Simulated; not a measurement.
# Scatterers in a linear Ti chain, part 2 of 7

Aim: how strongly do single defects scatter electrons in this chain?

DFT PBEsol, plane waves, PAW; relaxation of a chain's period (the session's first sound run).

So far. Step 2 (Relaxation of atoms and period): The cell's length comes to 2.585 Å with an absolute moment of 3.04 μB a cell. That is -13 % against the start, more than a small adjustment.

### 3. The wire at its relaxed period

This step: DFT PBEsol, plane waves, PAW; channels and complex bands of a perfect chain.

At the relaxed period the Bloch states of the perfect chain are found at each energy: those that move forward count the open channels, and those that decay describe how a disturbance dies away inside the wire itself. An energy step of 0.035 eV is under the 0.039 eV that the program asks for its thermal average at 300 K.

Input file input.yaml:

```yaml
crystal:
  lattice:
    - [7.5, 0.0, 0.0]
    - [0.0, 7.5, 0.0]
    - [0.0, 0.0, 2.5853382601]
  atoms:
    - { symbol: Ti, position: [0.5, 0.5, 0.0], spin: 1.91 }
magnetization:
  spin_polarized: true
kpoints:
  mp_grid: { grid: [1, 1, 31] }
scf:
  occupations: { method: fermi_dirac, width: 0.05 }
hamiltonian:
  xc: pbesol
output:
  transmission:
    e_range: [-2, 2]
    de: 0.035
    kmesh: [1, 1]
    reduced_basis: true
    leads: [[0, 0]]
```

Launch:

```
> dft run input.yaml --threads 4 --pin off --max-ram 8192MiB --backend cpu --events-out ev --progress --plain --runs-dir out
```

Numbers of over 12 decimals in the logs are rounded to 6 here.

The program printed:

```text
[...]
Crystal: 1 atoms, lattice volume = 145.425 Å³
Basis set: ecut = 420 eV, 2857 PW (Γ)
Bands: 11, of which v1, the nominal top of the filled ones, is band 6 counted from 1 (5 counted from 0)
Symmetry: 16 space group operations
[...]
k-points: 16 of 31
[...]
Starting moments: Σ|m| = 1.91 μB on 1 of 1 site
[...]
SCF iter   1: F=—  HF=-2469.455933 eV  |F-HF|=—  |Δ(HF+E_count)|=         —  Δρ=1.63e-2 (↑1.01e-2 ↓1.63e-2)  dr2=1.59e0  dr2_m=6.99e-2  M=1.786 μB ∫|m|=1.786 μB  β_m=0.30  ethr=3.10e-3  ⟨swp⟩=5.2  Hψ=2110  notcnv=0
[...]
SCF iter  12: F=-2469.915056 eV  HF=-2469.915056 eV  |F-HF|=6.59e-11  |Δ(HF+E_count)|=  6.23e-10  Δρ=2.51e-7 (↑2.51e-7 ↓5.37e-8)  dr2=1.40e-10  dr2_m=2.28e-11  M=3.032 μB ∫|m|=3.032 μB  ethr=1.41e-11  ⟨swp⟩=1.9  Hψ=1126  notcnv=0
SCF 1 converged in 12 iterations: F = -2469.915056 eV  dr2 = 1.40e-10
[...]
the search or the solves at the SCF's close seem to have found levels that the self-consistency loop had missed (the run counts 3). By its estimate they hold under 1e-12 electrons; where the run keeps them, the occupations were computed again with them
transmission: 8 of 48 steps passed
transmission: 12 of 48 steps passed
[...]
transmission: 48 of 48 steps passed
SCF converged after 12 iterations
Magnetization: 3.0325 μB (7.5162 up, 4.4838 down)
Absolute magnetization: 3.0325 μB (∫|ρ↑−ρ↓|, with the PAW one-centre terms)
[...]
Per-site moments (μB) at R_I (Å): [(1.908486, 1.066452)]
Free energy (F): -2469.915056 eV
[...]
Internal energy: -2469.894007 eV  (E = F + TS)
E sigma→0 (E₀):  -2469.904532 eV
Entropy (-TS):   -0.021049 eV (-21.049 meV/atom)
Fermi energy:    -1.286432 eV
[...]
--- Band table (eV; the first three rows and the last of 32) ---
  k-point 0 ↑: bands = [... 2 lower, -35.2862, -34.6928, -4.7882, -2.6275, -1.7530, -1.7049, -0.4849, -0.4849, ... 1 higher]
  k-point 1 ↑: bands = [... 2 lower, -35.2850, -34.7035, -4.7493, -2.6062, -1.7433, -1.6957, -0.5285, -0.5285, ... 1 higher]
  k-point 2 ↑: bands = [... 2 lower, -35.2813, -34.7352, -4.6335, -2.5425, -1.7145, -1.6683, -0.6479, -0.6479, ... 1 higher]
  k-point 15 ↓: bands = [... 2 lower, -33.3082, -33.3082, -0.9623, -0.9623, 1.1544, 1.1559, 1.4975, 2.5720, ... 1 higher]
--- Transmission ---
  basis      : 497 plane waves across, 4 finite elements along
  points     : 1, standing for a mesh of 1 x 1
  filling    : by the input's occupations and mesh, since the crystals that have channels conduct as metals do. If one of these is a semiconductor, that mesh has misplaced its level
  energies   : 115 from -2.000000 to 1.990000 eV about the Fermi level, 0.035000 eV apart; the leads are filled to 0.000000 eV, and channels, transmission and decay are at -0.005000 eV
  crystal 0  : Ti1, at the sites [0, 0], period 2.5853 Å: whole cells are its period
    offset         : up to 0.0000 Å between an atom of the period and one for which it stands
    filled         : 0.6 meV over the level at which it is neutral
    channels       : 6.000000e0 up, 1.000000e0 down
    conductance    : 4.8211e14 S/m² at 300 K; may be off by some 0.0 % by where its bands' edges are placed, 0.0 % from the distance to neutral
```

Wall time 7.9 s (4 threads of AMD EPYC 9R45, shared host); peak memory 0.59 GiB; 27 s of CPU time.

This step gave:

```
energy at zero smearing                                   : -2469.9045 eV
total moment                                              : 3.032 μB
absolute moment                                           : 3.032 μB
channels at the energy nearest the Fermi level, spin up   : 6
channels at the energy nearest the Fermi level, spin down : 1
conductance of the lead as this run defines it            : 3.500 G₀
band gap                                                  : 0 eV
```

Open channels of the lead against energy, zero at the Fermi level:

| energy (eV) | spin up | spin down |
| --- | --- | --- |
| -2.00 | 1 | 0 |
| -1.90 | 1 | 0 |
| -1.79 | 1 | 1 |
| -1.69 | 1 | 1 |
| -1.58 | 3 | 1 |
| -1.48 | 3 | 1 |
| -1.37 | 3 | 1 |
| -1.23 | 4 | 1 |
| -1.12 | 4 | 1 |
| -1.02 | 4 | 1 |
| -0.92 | 4 | 1 |
| -0.81 | 4 | 1 |
| -0.70 | 4 | 1 |
| -0.60 | 4 | 1 |
| -0.49 | 4 | 1 |
| -0.39 | 6 | 1 |
| -0.28 | 6 | 1 |
| -0.18 | 6 | 1 |
| -0.07 | 6 | 1 |
| -0.01 | 6 | 1 |
| 0.07 | 6 | 1 |
| 0.17 | 6 | 1 |
| 0.28 | 6 | 2 |
| 0.38 | 6 | 4 |
| 0.48 | 6 | 4 |
| 0.59 | 4 | 4 |
| 0.69 | 4 | 4 |
| 0.80 | 4 | 4 |
| 0.91 | 2 | 4 |
| 1.01 | 2 | 4 |
| 1.11 | 1 | 4 |
| 1.22 | 1 | 4 |
| 1.36 | 1 | 5 |
| 1.47 | 1 | 6 |
| 1.57 | 1 | 6 |
| 1.68 | 1 | 6 |
| 1.78 | 1 | 6 |
| 1.89 | 3 | 6 |
| 1.99 | 3 | 6 |

Spin up; the slowest values at each energy, most degenerate partners merged, listed up to 1.5 1/Å. Table of Im kz of the slowest decaying states by energy, zero at the Fermi level:

| energy (eV) | decay 1 (Å⁻¹) | decay 2 (Å⁻¹) | decay 3 (Å⁻¹) | decay 4 (Å⁻¹) |
| --- | --- | --- | --- | --- |
| -2.000 | 0.333 | 0.434 | 0.861 | 0.894 |
| -1.790 | 0.213 | 0.358 | 0.810 | 0.843 |
| -1.615 | 0.280 | 0.763 | 0.796 | 1.02 |
| -1.405 | 0.136 | 0.701 | 0.734 | 0.989 |
| -1.195 | 0.628 | 0.662 | 0.960 | 1.11 |
| -0.985 | 0.540 | 0.576 | 0.930 | 1.09 |
| -0.810 | 0.447 | 0.487 | 0.905 | 1.06 |
| -0.600 | 0.285 | 0.339 | 0.873 | 1.04 |
| -0.390 | 0.840 | 1.01 | 1.18 | 1.33 |
| -0.215 | 0.812 | 0.983 | 1.16 | 1.31 |
| -0.005 | 0.778 | 0.953 | 1.13 | 1.29 |
| 0.205 | 0.742 | 0.921 | 1.10 | 1.27 |
| 0.415 | 0.705 | 0.889 | 1.07 | 1.25 |
| 0.590 | 0.114 | 0.131 | 0.673 | 0.861 |
| 0.800 | 0.345 | 0.347 | 0.635 | 0.826 |
| 1.010 | 0.156 | 0.459 | 0.459 | 0.597 |
| 1.185 | 0.125 | 0.194 | 0.528 | 0.528 |
| 1.395 | 0.197 | 0.203 | 0.539 | 0.593 |
| 1.605 | 0.172 | 0.247 | 0.520 | 0.647 |
| 1.815 | 0.0484 | 0.289 | 0.513 | 0.627 |

Spin down; the slowest values at each energy, most degenerate partners merged, listed up to 1.5 1/Å. The Im kz of the slowest decaying states by energy, zero at the Fermi level:

| energy (eV) | decay 1 (Å⁻¹) | decay 2 (Å⁻¹) | decay 3 (Å⁻¹) | decay 4 (Å⁻¹) |
| --- | --- | --- | --- | --- |
| -2.000 | 0.184 | 0.759 | 0.812 | 1.11 |
| -1.790 | 0.722 | 0.780 | 1.08 | 1.15 |
| -1.615 | 0.690 | 0.751 | 1.06 | 1.12 |
| -1.405 | 0.650 | 0.714 | 1.02 | 1.09 |
| -1.195 | 0.607 | 0.674 | 0.991 | 1.06 |
| -0.985 | 0.561 | 0.630 | 0.955 | 1.02 |
| -0.810 | 0.520 | 0.590 | 0.924 | 0.990 |
| -0.600 | 0.466 | 0.537 | 0.885 | 0.950 |
| -0.390 | 0.405 | 0.476 | 0.842 | 0.907 |
| -0.215 | 0.346 | 0.417 | 0.804 | 0.869 |
| -0.005 | 0.259 | 0.328 | 0.755 | 0.819 |
| 0.205 | 0.118 | 0.197 | 0.699 | 0.764 |
| 0.415 | 0.636 | 0.702 | 0.843 | 0.975 |
| 0.590 | 0.576 | 0.643 | 0.812 | 0.950 |
| 0.800 | 0.489 | 0.560 | 0.774 | 0.918 |
| 1.010 | 0.375 | 0.455 | 0.733 | 0.886 |
| 1.185 | 0.228 | 0.335 | 0.696 | 0.857 |
| 1.395 | 0.647 | 0.822 | 1.05 | 1.20 |
| 1.605 | 0.592 | 0.785 | 1.01 | 1.17 |
| 1.815 | 0.525 | 0.746 | 0.976 | 1.15 |

By hand: the program gives 4.8211 × 10^14 S/m² over the cell's cross-section of 56.25 Å² = 5.625 × 10^-19 m², so one cell conducts 2.712 × 10^-4 S. Divided by G0 = 2e²/h = 7.748 × 10^-5 S this is 3.50 G0, a resistance of 3.69 kΩ.

At the computed energy nearest the Fermi level there are 6 spin-up and 1 spin-down channels, and the thermal average gives 3.50 G₀.

### 4. Relaxing the junction, 14 atoms, cutoff 420 eV, PAW set soft 2

This step: DFT PBEsol, plane waves, PAW; relaxation of a junction in a chain, ends held.

System of this step: linear Ti chain, HH set into the chain. The cell holds 14 atoms: 12 Ti and 2 H. Its edges and angles: a = 7.500 Å, b = 7.500 Å, c = 32.527 Å, α = 90.0°, β = 90.0°, γ = 90.0°. Regions: held atoms, 7 atoms (7 Ti); free atoms, 7 atoms (5 Ti and 2 H). Vacuum lies along a and b. The structure's axis is c.

7 atoms at the defect are free to relax, while 7 stay where the perfect chain has them, so that the ends still repeat as a lead.

Input file input.yaml:

```yaml
crystal:
  lattice:
    - [7.5, 0.0, 0.0]
    - [0.0, 7.5, 0.0]
    - [0.0, 0.0, 32.5270591218]
  atoms:
    - { symbol: Ti, position: [0.5, 0.5, 0.0], spin: 1.91 }
    - { symbol: Ti, position: [0.5, 0.5, 0.079482693], spin: 1.91 }
    - { symbol: Ti, position: [0.5, 0.5, 0.158965386], spin: 1.91 }
    - { symbol: Ti, position: [0.5, 0.5, 0.23844808], spin: 1.91 }
    - { symbol: Ti, position: [0.5, 0.5, 0.317930773], spin: 1.91 }
    - { symbol: Ti, position: [0.5, 0.5, 0.397413466], spin: 1.91 }
    - { symbol: Ti, position: [0.5, 0.5, 0.476896159], spin: 1.91 }
    - { symbol: Ti, position: [0.5, 0.5, 0.602586534], spin: 1.91 }
    - { symbol: Ti, position: [0.5, 0.5, 0.682069227], spin: 1.91 }
    - { symbol: Ti, position: [0.5, 0.5, 0.76155192], spin: 1.91 }
    - { symbol: Ti, position: [0.5, 0.5, 0.841034614], spin: 1.91 }
    - { symbol: Ti, position: [0.5, 0.5, 0.920517307], spin: 1.91 }
    - { symbol: H, position: [0.5, 0.5, 0.532680483] }
    - { symbol: H, position: [0.5, 0.5, 0.558812572] }
magnetization:
  spin_polarized: true
kpoints:
  mp_grid: { grid: [1, 1, 2] }
scf:
  occupations: { method: fermi_dirac, width: 0.05 }
hamiltonian:
  xc: pbesol
relax:
  constraints: [{ sites: [0, 1, 2, 3, 9, 10, 11] }]
  f_tol: 0.03
  max_steps: 40
```

The program printed:

```text
[...]
Crystal: 14 atoms, lattice volume = 1829.647 Å³
Basis set: ecut = 420 eV, 35765 PW (Γ), exchange–correlation on 108×108×450 points (8 copies of the dense FFT grid, shifted against one another)
Bands: 102, of which v1, the nominal top of the filled ones, is band 73 counted from 1 (72 counted from 0)
Symmetry: 8 space group operations
[...]
k-points: 2
[...]
Starting moments: Σ|m| = 22.92 μB on 12 of 14 sites
[...]
SCF iter   1: F=—  HF=-29660.283896 eV  |F-HF|=—  |Δ(HF+E_count)|=         —  Δρ=1.39e-2 (↑1.28e-2 ↓1.39e-2)  dr2=2.63e1  dr2_m=1.32e-1  M=23.957 μB ∫|m|=23.970 μB  β_m=0.30  ethr=3.10e-3  ⟨swp⟩=8.0  Hψ=1616  notcnv=0
[...]
SCF iter  18: F=-29667.897958 eV  HF=-29667.897965 eV  |F-HF|=7.24e-6  |Δ(HF+E_count)|=   3.73e-6  Δρ=1.71e-5 (↑1.71e-5 ↓1.79e-6)  dr2=8.75e-6  dr2_m=1.30e-6  M=36.330 μB ∫|m|=36.334 μB  ethr=8.54e-9  ⟨swp⟩=2.5  Hψ=1168  notcnv=0
SCF 1 converged in 18 iterations: F = -29667.897958 eV  dr2 = 8.75e-6
[...]
relax step   1: F+E_penalty+E_count = -29667.89795811 eV  Δ(F+E_penalty+E_count) = +0.000e0 eV  max|allowed force component| = 5.993e0 eV/Å  Δτ_max = 0.0000 Å  (18 SCF iters, dr2 threshold 2.25e-5 eV, accepted)
[...]
Starting moments: Σ|m| = 22.92 μB on 12 of 14 sites; this step starts from the density that it was given
[...]
SCF iter  11: F=-29668.871647 eV  HF=-29668.871694 eV  |F-HF|=4.73e-5  |Δ(HF+E_count)|=   1.54e-5  Δρ=4.09e-5 (↑4.09e-5 ↓5.74e-6)  dr2=5.44e-5  dr2_m=7.68e-6  M=36.332 μB ∫|m|=36.334 μB  ethr=1.80e-8  ⟨swp⟩=2.8  Hψ=1423  notcnv=0
SCF 2 converged in 11 iterations: F = -29668.871647 eV  dr2 = 5.44e-5
relax step   2: F+E_penalty+E_count = -29668.87164681 eV  Δ(F+E_penalty+E_count) = -9.737e-1 eV  max|allowed force component| = 3.039e0 eV/Å  Δτ_max = 0.1975 Å  (11 SCF iters, dr2 threshold 1.00e-4 eV, accepted)
[...]
SCF iter  36: F=-29670.013584 eV  HF=-29670.013636 eV  |F-HF|=5.18e-5  |Δ(HF+E_count)|=   3.17e-6  Δρ=2.56e-5 (↑2.56e-5 ↓1.55e-5)  dr2=5.77e-5  dr2_m=3.25e-6  M=25.072 μB ∫|m|=25.759 μB  ethr=2.32e-8  ⟨swp⟩=2.5  Hψ=1241  notcnv=0
SCF 3 converged in 36 iterations: F = -29670.013584 eV  dr2 = 5.77e-5
[...]
relax step   3: F+E_penalty+E_count = -29670.01358400 eV  Δ(F+E_penalty+E_count) = -1.142e0 eV  max|allowed force component| = 2.704e0 eV/Å  Δτ_max = 0.2000 Å  (36 SCF iters, dr2 threshold 1.00e-4 eV, accepted)
[... from here on, the SCF cycles and remarks between the steps are left out ...]
relax step   4: F+E_penalty+E_count = -29671.55864779 eV  Δ(F+E_penalty+E_count) = -1.545e0 eV  max|allowed force component| = 1.386e0 eV/Å  Δτ_max = 0.1974 Å  (26 SCF iters, dr2 threshold 1.00e-4 eV, accepted)
relax step   5: F+E_penalty+E_count = -29671.29967240 eV  Δ(F+E_penalty+E_count) = +2.590e-1 eV  max|allowed force component| = 4.454e0 eV/Å  Δτ_max = 0.1947 Å  (31 SCF iters, dr2 threshold 1.00e-4 eV, rejected (line search))
relax step   6: F+E_penalty+E_count = -29671.68175473 eV  Δ(F+E_penalty+E_count) = -1.231e-1 eV  max|allowed force component| = 5.153e-1 eV/Å  Δτ_max = 0.0948 Å  (28 SCF iters, accepted)
relax step   7: F+E_penalty+E_count = -29671.72636692 eV  Δ(F+E_penalty+E_count) = -4.461e-2 eV  max|allowed force component| = 2.056e-1 eV/Å  Δτ_max = 0.0973 Å  (10 SCF iters, dr2 threshold 3.67e-5 eV, accepted)
relax step   8: F+E_penalty+E_count = -29671.74458685 eV  Δ(F+E_penalty+E_count) = -1.822e-2 eV  max|allowed force component| = 1.710e-1 eV/Å  Δτ_max = 0.1164 Å  (11 SCF iters, dr2 threshold 5.85e-6 eV, accepted)
relax step   9: F+E_penalty+E_count = -29671.74725673 eV  Δ(F+E_penalty+E_count) = -2.670e-3 eV  max|allowed force component| = 1.053e-1 eV/Å  Δτ_max = 0.0289 Å  (12 SCF iters, dr2 threshold 4.66e-6 eV, accepted)
relax step  10: F+E_penalty+E_count = -29671.75061592 eV  Δ(F+E_penalty+E_count) = -3.359e-3 eV  max|allowed force component| = 4.077e-2 eV/Å  Δτ_max = 0.0266 Å  (10 SCF iters, dr2 threshold 4.21e-6 eV, accepted)
SCF iter   1: F=—  HF=-29671.745933 eV  |F-HF|=—  |Δ(HF+E_count)|=         —  Δρ=4.63e-4 (↑4.63e-4 ↓3.18e-4)  dr2=3.00e-2  dr2_m=7.09e-4  M=24.855 μB ∫|m|=24.900 μB  β_m=0.65  ethr=1.11e-4  ⟨swp⟩=2.0  Hψ=649  notcnv=0  defer=19
[...]
SCF iter  12: F=-29671.751426 eV  HF=-29671.751426 eV  |F-HF|=8.12e-8  |Δ(HF+E_count)|=   9.62e-8  Δρ=1.11e-6 (↑1.11e-6 ↓4.14e-7)  dr2=8.94e-8  dr2_m=5.09e-9  M=24.864 μB ∫|m|=24.903 μB  ethr=6.22e-11  ⟨swp⟩=2.5  Hψ=1243  notcnv=0
SCF 11 converged in 12 iterations: F = -29671.751426 eV  dr2 = 8.94e-8
relax step  11: F+E_penalty+E_count = -29671.75142585 eV  Δ(F+E_penalty+E_count) = -8.099e-4 eV  max|allowed force component| = 1.657e-2 eV/Å  Δτ_max = 0.0146 Å  (12 SCF iters, accepted)
NSCF: frozen V_eff on 2 k-points
the band table was solved once a step of the walk had ended and its energy, with any forces and stress, was formed, with the checks that follow a solve (2127 applications of the Hamiltonian). They found nothing against the state; the energy, forces and stress were not computed again (output.eigenvalues in the input reference)
SCF converged after 12 iterations
Magnetization: 24.8642 μB (85.4321 up, 60.5679 down)
Absolute magnetization: 24.8970 μB (∫|ρ↑−ρ↓|, with the PAW one-centre terms)
[...]
Per-site moments (μB) at R_I (Å): [(1.902828, 1.066452), (1.904226, 1.066452), (1.911435, 1.066452), (1.746199, 0.980881), (1.693294, 0.980881), (0.119761, 0.772604), (0.141398, 0.772604), (0.125329, 0.773035), (0.122453, 0.773035), (1.825184, 1.066452), (1.893311, 1.066452), (1.916864, 1.066452), (3.2356255055937e-7, 0.437939), (0.00041538, 0.437939)]
Free energy (F): -29671.751426 eV
[...]
Internal energy: -29671.574452 eV  (E = F + TS)
E sigma→0 (E₀):  -29671.662939 eV
Entropy (-TS):   -0.176974 eV (-12.641 meV/atom)
Fermi energy:    -1.383306 eV
[...]
--- Forces (eV/Å), atoms counted from 1 ---
  atom   1  Ti     0.00000000     0.00000000     0.18664839
  atom   2  Ti     0.00000000     0.00000000    -0.13081665
  atom   3  Ti     0.00000000     0.00000000    -0.47251367
  atom   4  Ti     0.00000000     0.00000000     0.66971684
  atom   5  Ti     0.00000000     0.00000000    -0.00892219
  atom   6  Ti    -0.00000000     0.00000000     0.00111770
  atom   7  Ti     0.00000000     0.00000000    -0.00267218
  atom   8  Ti    -0.00000000     0.00000000     0.00207426
  atom   9  Ti     0.00000000     0.00000000     0.00258348
  atom  10  Ti    -0.00000000     0.00000000     0.56472286
  atom  11  Ti    -0.00000000     0.00000000    -0.97912900
  atom  12  Ti     0.00000000     0.00000000     0.16527632
  atom  13  H     -0.00000000     0.00000000    -0.01483708
  atom  14  H      0.00000000     0.00000000     0.01656839
  max |Σ_I F_I| component: 1.83e-4 eV/Å
--- Band table (eV) ---
  k-point 0 ↑: bands = [... 69 lower, -2.1859, -2.1427, -2.1427, -1.9049, -1.8330, -1.7906, -1.7554, -1.7142, ... 25 higher]
  k-point 1 ↑: bands = [... 69 lower, -2.1472, -2.1472, -1.9830, -1.9466, -1.9049, -1.8330, -1.7907, -1.7554, ... 25 higher]
  k-point 0 ↓: bands = [... 69 lower, -0.9500, -0.9496, -0.6972, -0.6972, -0.6863, -0.6233, -0.3372, -0.3372, ... 25 higher]
  k-point 1 ↓: bands = [... 69 lower, -0.9561, -0.9496, -0.8465, -0.6969, -0.6969, -0.5944, -0.3377, -0.3377, ... 25 higher]
--- Relaxed structure (11 steps of the walk, 10 accepted, 0 SCFs on fresh bases) ---
  F+E_penalty+E_count = -29671.75142585 eV   max|allowed force component| = 1.657e-2 eV/Å
  atoms:
    - { symbol: Ti, position: [0.5, 0.5, 0.0] }
    - { symbol: Ti, position: [0.5, 0.5, 0.079482693] }
    - { symbol: Ti, position: [0.5, 0.5, 0.158965386] }
    - { symbol: Ti, position: [0.5, 0.5, 0.23844808] }
    - { symbol: Ti, position: [0.5, 0.5, 0.311553] }
    - { symbol: Ti, position: [0.5, 0.5, 0.403615] }
    - { symbol: Ti, position: [0.5, 0.5, 0.461197] }
    - { symbol: Ti, position: [0.5, 0.5, 0.612567] }
    - { symbol: Ti, position: [0.5, 0.5, 0.670181] }
    - { symbol: Ti, position: [0.5, 0.5, 0.76155192] }
    - { symbol: Ti, position: [0.5, 0.5, 0.841034614] }
    - { symbol: Ti, position: [0.5, 0.5, 0.920517307] }
    - { symbol: H, position: [0.5, 0.5, 0.520571] }
    - { symbol: H, position: [0.5, 0.5, 0.553211] }
```

Run time: 1.7 min. Hardware: 4 threads; peak memory 3.5 GiB.

Step by step:

| step | energy less that of the first step (eV) | largest force component (eV/Å) |
| --- | --- | --- |
| 1 | 0.0000 | 5.9935 |
| 2 | -0.9737 | 3.0395 |
| 3 | -2.1156 | 2.7043 |
| 4 | -3.6607 | 1.3858 |
| 5 | -3.4017 | 4.4537 |
| 6 | -3.7838 | 0.5153 |
| 7 | -3.8284 | 0.2056 |
| 8 | -3.8466 | 0.1710 |
| 9 | -3.8493 | 0.1053 |
| 10 | -3.8527 | 0.0408 |
| 11 | -3.8535 | 0.0166 |

Relaxation step 5 was tried and not accepted.

The run keeps the 8 symmetry operations that it works with, so distortions that break them were not tested.

The atoms that moved most (Å):

| atom | dx | dy | dz | length |
| --- | --- | --- | --- | --- |
| Ti7 | 0.000 | 0.000 | -0.511 | 0.511 |
| H13 | 0.000 | 0.000 | -0.394 | 0.394 |
| Ti9 | 0.000 | 0.000 | -0.387 | 0.387 |
| Ti8 | 0.000 | 0.000 | 0.325 | 0.325 |
| Ti5 | 0.000 | 0.000 | -0.207 | 0.207 |
| Ti6 | 0.000 | 0.000 | 0.202 | 0.202 |
| H14 | 0.000 | 0.000 | -0.182 | 0.182 |

Final coordinates:

```cif
data_structure
_symmetry_space_group_name_H-M 'P 1'
_symmetry_Int_Tables_number 1
_cell_length_a 7.5000
_cell_length_b 7.5000
_cell_length_c 32.5271
_cell_angle_alpha 90.000
_cell_angle_beta 90.000
_cell_angle_gamma 90.000
_cell_volume 1829.65
loop_
_atom_site_label
_atom_site_type_symbol
_atom_site_fract_x
_atom_site_fract_y
_atom_site_fract_z
_atom_site_occupancy
Ti1 Ti 0.50000 0.50000 0.00000 1
Ti2 Ti 0.50000 0.50000 0.07948 1
Ti3 Ti 0.50000 0.50000 0.15897 1
Ti4 Ti 0.50000 0.50000 0.23845 1
Ti5 Ti 0.50000 0.50000 0.31155 1
Ti6 Ti 0.50000 0.50000 0.40361 1
Ti7 Ti 0.50000 0.50000 0.46120 1
Ti8 Ti 0.50000 0.50000 0.61257 1
Ti9 Ti 0.50000 0.50000 0.67018 1
Ti10 Ti 0.50000 0.50000 0.76155 1
Ti11 Ti 0.50000 0.50000 0.84103 1
Ti12 Ti 0.50000 0.50000 0.92052 1
H13 H 0.50000 0.50000 0.52057 1
H14 H 0.50000 0.50000 0.55321 1
```

This step gave:

| Item | Value |
| --- | --- |
| energy at zero smearing | -29671.6629 eV |
| total moment | 24.86 μB |
| absolute moment | 24.90 μB |

Site moment by atom:

| atom | site moment (μB) |
| --- | --- |
| Ti1 | 1.90 |
| Ti2 | 1.90 |
| Ti3 | 1.91 |
| Ti4 | 1.75 |
| Ti5 | 1.69 |
| Ti6 | 0.12 |
| Ti7 | 0.14 |
| Ti8 | 0.13 |
| Ti9 | 0.12 |
| Ti10 | 1.83 |
| Ti11 | 1.89 |
| Ti12 | 1.92 |
| H13 | 0.00 |
| H14 | 0.00 |

The largest force component on a free atom ends at 0.017 eV/Å, under the limit of 0.03. The first H ends nearest to Ti at 1.93 Å. 1 atom of the wire itself, hydrogen apart, moved by over 0.45 Å, up to 0.51 Å.

(Continued in part 3 of 7.)

[Logs are printed without paths, hosts, clocks, repeated set-up lines and the standing remarks that a program may print on its own settings, such as how far it seeks lower states.]

[Hosts, paths, dates, database ids (printed as entryN), source tags and the programs' standing remarks are cut or masked in the printed files.]
